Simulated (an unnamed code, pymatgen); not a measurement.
**An unknown phase: cell and symmetry from its lines**

The list is the powder pattern of one crystalline phase, taken with neutrons of λ = 2.41 Å. It contains Rh, Ti, P and Si. Its calculated density is 4.22 g/cm³.

Simulated with pymatgen: kinematic powder neutron diffraction, constant wavelength, bound coherent scattering lengths of natural elements, Lorentz factor 1/(sin² θ cos θ), nuclear scattering alone; isotropic B of 0.59 Å² (Rh), 0.68 Å² (Ti), 0.77 Å² (P) and 0.83 Å² (Si). Listed are lines of intensity 1 or more between 0° and 55°.

| 2θ (°) | I |
| --- | --- |
| 28.070 | 33.1 |
| 30.499 | 26.1 |
| 31.946 | 11.7 |
| 32.991 | 25.8 |
| 33.190 | 55.4 |
| 38.025 | 3.7 |
| 44.300 | 31.8 |
| 47.054 | 100.0 |
| 48.783 | 35.3 |
| 50.248 | 12.6 |
| 52.190 | 43.0 |
| 52.743 | 38.1 |
| 53.115 | 25.7 |
| 53.150 | 8.1 |
| 54.332 | 32.7 |

Q: What are the crystal system, the lattice parameters and the possible space groups?

A cell with triclinic axes accounts for every line: 1/d² = h²a*² + k²b*² + l²c*² + 2kl b*c* cos α* + 2hl a*c* cos β* + 2hk a*b* cos γ*. Least squares over the listed lines gives a*² = 0.055524, b*² = 0.047645, c*² = 0.040504, 2b*c* cos α* = 0.035998, 2a*c* cos β* = 0.039853 and 2a*b* cos γ* = 0.030078 Å⁻².

| 2θ (°) | 1/d² obs | hkl | 1/d² calc |
| --- | --- | --- | --- |
| 28.070 | 0.04050 | 001 | 0.04050 |
| 30.499 | 0.04764 | 010 | 0.04764 |
| 31.946 | 0.05215 | 0 1 -1 | 0.05215 |
| 32.991 | 0.05552 | 100 | 0.05552 |
| 33.190 | 0.05618 | 1 0 -1 | 0.05618 |
| 38.025 | 0.07309 | 1 -1 0 | 0.07309 |
| 44.300 | 0.09790 | 1 1 -1 | 0.09790 |
| 47.054 | 0.10974 | -1 1 1 | 0.10974 |
| 48.783 | 0.11745 | 1 -1 1 | 0.11745 |
| 50.248 | 0.12415 | 011 | 0.12415 |
| 52.190 | 0.13325 | 110 | 0.13325 |
| 52.743 | 0.13588 | 101 | 0.13588 |
| 53.115 | 0.13767 | 0 1 -2 | 0.13767 |
| 53.150 | 0.13783 | 1 0 -2 | 0.13784 |
| 54.332 | 0.14356 | 1 1 -2 | 0.14356 |

Cell: a = 4.7269 Å, b = 5.0761 Å, c = 5.8018 Å, α = 109.30°, β = 110.14°, γ = 98.35°; volume 118.0 Å³. Any other cell of this lattice indexes as well.

In the true structure no condition holds for general hkl: the lattice is primitive. The space group sets no further condition on zones or rows. Absences alone leave P1 and P-1; intensities must choose among them.

The cell's mass is ρV/1.6605 = 300 u, which 1 × TiSi2P3Rh (299.86 u each) matches.

Structure used (TiSi₂P₃Rh, P1 (no. 1)):

| site | atom | x | y | z |
| --- | --- | --- | --- | --- |
| 1a | Rh | 0.0436 | 0.0115 | 0.5107 |
| 1a | Ti | 0.7483 | 0.1789 | 0.7933 |
| 1a | P | 0.1248 | 0.6719 | 0.1109 |
| 1a | P | 0.2946 | 0.8770 | 0.8676 |
| 1a | P | 0.7745 | 0.2061 | 0.2212 |
| 1a | Si | 0.5869 | 0.6066 | 0.3475 |
| 1a | Si | 0.4189 | 0.4820 | 0.6465 |

A made-up structure: cell and coordinates come from a PBE relaxation of a made-up starting structure.

Wall times of the underlying runs (TiSi2P3Rh), all on 4 threads of Arm Neoverse V1, shared host:

| program | run | level | atoms | k-mesh | cutoff | wall time |
| --- | --- | --- | --- | --- | --- | --- |
| pymatgen | neutron powder pattern | – | – | – | – | 1.6 s |
| unnamed code | cell relaxation | PBE | 7 | 6×6×6 | 420 eV | 2.8 min |

[A formula made up here can match a known compound.]
